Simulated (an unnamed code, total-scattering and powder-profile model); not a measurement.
## The PDF of MgPbO2

Space group R-3m (no. 166), a = 3.2772 Å, c = 17.0319 Å.

| site | atom | x | y | z |
| --- | --- | --- | --- | --- |
| 3b | Pb | 2/3 | 1/3 | 5/6 |
| 3a | Mg | 0 | 0 | 0 |
| 6c | O | 0 | 0 | 0.7318 |

A made-up structure: cell and coordinates come from a PBEsol relaxation of a made-up starting structure.

Simulated PDF in the usual small-box form: Gaussian pair peaks weighted by bi bj/⟨b⟩² (atomic numbers for X-rays), the baseline −4πρ₀r, resolution damping and a Fourier cut at Qmax. Settings: X-ray weights (bi = Z), Uiso Pb 0.0061, Mg 0.0103, O 0.0103 Å², Qmax 18 Å⁻¹, Qdamp 0.02 Å⁻¹, Qbroad 0 Å⁻¹, δ₂ 1 Å², r up to 15.0 Å.

Predict G(r) up to 15 Å.

| maximum (Å) | G (Å⁻²) | heaviest pairs near it |
| --- | --- | --- |
| 2.54 | 1.0 | Pb–O 2.563 Å, 6 per Pb on average |
| 3.29 | 14.2 | Pb–Pb 3.277 Å, 6 per Pb on average; Pb–Mg 3.411 Å, 6 per Pb on average |
| 4.09 | -1.4 | Pb–O 4.161 Å, 6 per Pb on average |

Weights bi bj/⟨b⟩² an atom pair: Pb–Pb 8.89, Pb–Mg 1.30, Pb–O 0.87, Mg–Mg 0.19, Mg–O 0.13, O–O 0.08.

Further pairs under 3.3 Å, not among the heaviest above: Mg–O 2.193 Å, 6 per Mg; O–O 2.916 Å, 3 per O; Mg–Mg 3.277 Å, 6 per Mg; O–O 3.277 Å, 6 per O.

Maxima of clear prominence from the shortest distance on, r in Å (G in Å⁻²): 2.54 (1.0), 3.29 (14.2), 4.09 (-1.4), 4.74 (-1.8), 5.20 (0.8), 5.72 (7.3), 6.84 (3.8), 7.57 (10.0), 8.76 (10.5), 9.50 (0.0), 9.98 (6.0), 10.96 (-1.8), 11.50 (5.0), 11.92 (10.7), 12.42 (2.2), 12.84 (0.3), 13.22 (-0.1), 13.63 (4.8), 14.35 (6.7).

r in Å, G in Å⁻²: 1.00 -1.0, 1.20 -1.1, 1.40 -1.3, 1.60 -1.7, 1.80 -1.5, 2.00 -1.9, 2.20 -1.5, 2.40 -0.7, 2.60 0.6, 2.80 -1.8, 3.00 -2.7, 3.20 10.1, 3.40 9.2, 3.60 -2.5, 3.80 -2.8, 4.00 -1.9, 4.20 -2.0, 4.40 -3.6, 4.60 -2.8, 4.80 -2.1, 5.00 -2.3, 5.20 0.8, 5.40 -2.1, 5.60 4.2, 5.80 6.1, 6.00 2.8, 6.20 -4.5, 6.40 -2.5, 6.60 1.3, 6.80 3.6, 7.00 0.0, 7.20 -3.9, 7.40 1.4, 7.60 9.6, 7.80 -2.8, 8.00 -5.5, 8.20 -5.3, 8.40 -3.6, 8.60 4.8, 8.80 10.1, 9.00 1.5, 9.20 -6.0, 9.40 -1.5, 9.60 -1.2, 9.80 0.4, 10.00 5.9, 10.20 -0.8, 10.40 -4.1, 10.60 -3.5, 10.80 -2.3, 11.00 -1.8, 11.20 -5.7, 11.40 2.0, 11.60 2.5, 11.80 5.9, 12.00 8.4, 12.20 -2.5, 12.40 2.0, 12.60 -2.4, 12.80 0.0, 13.00 -3.3, 13.20 -0.2, 13.40 -3.7, 13.60 4.4, 13.80 -2.4, 14.00 -2.1, 14.20 1.1, 14.40 5.9, 14.60 -1.6, 14.80 2.6, 15.00 4.0

The run (unnamed code, cell relaxation, PBEsol, MgPbO2, 4 atoms, k-mesh 9×9×9, cutoff 420 eV) took 8.9 s on 4 threads of Arm Neoverse V2, shared host.

[A formula made up here can match a known compound.]
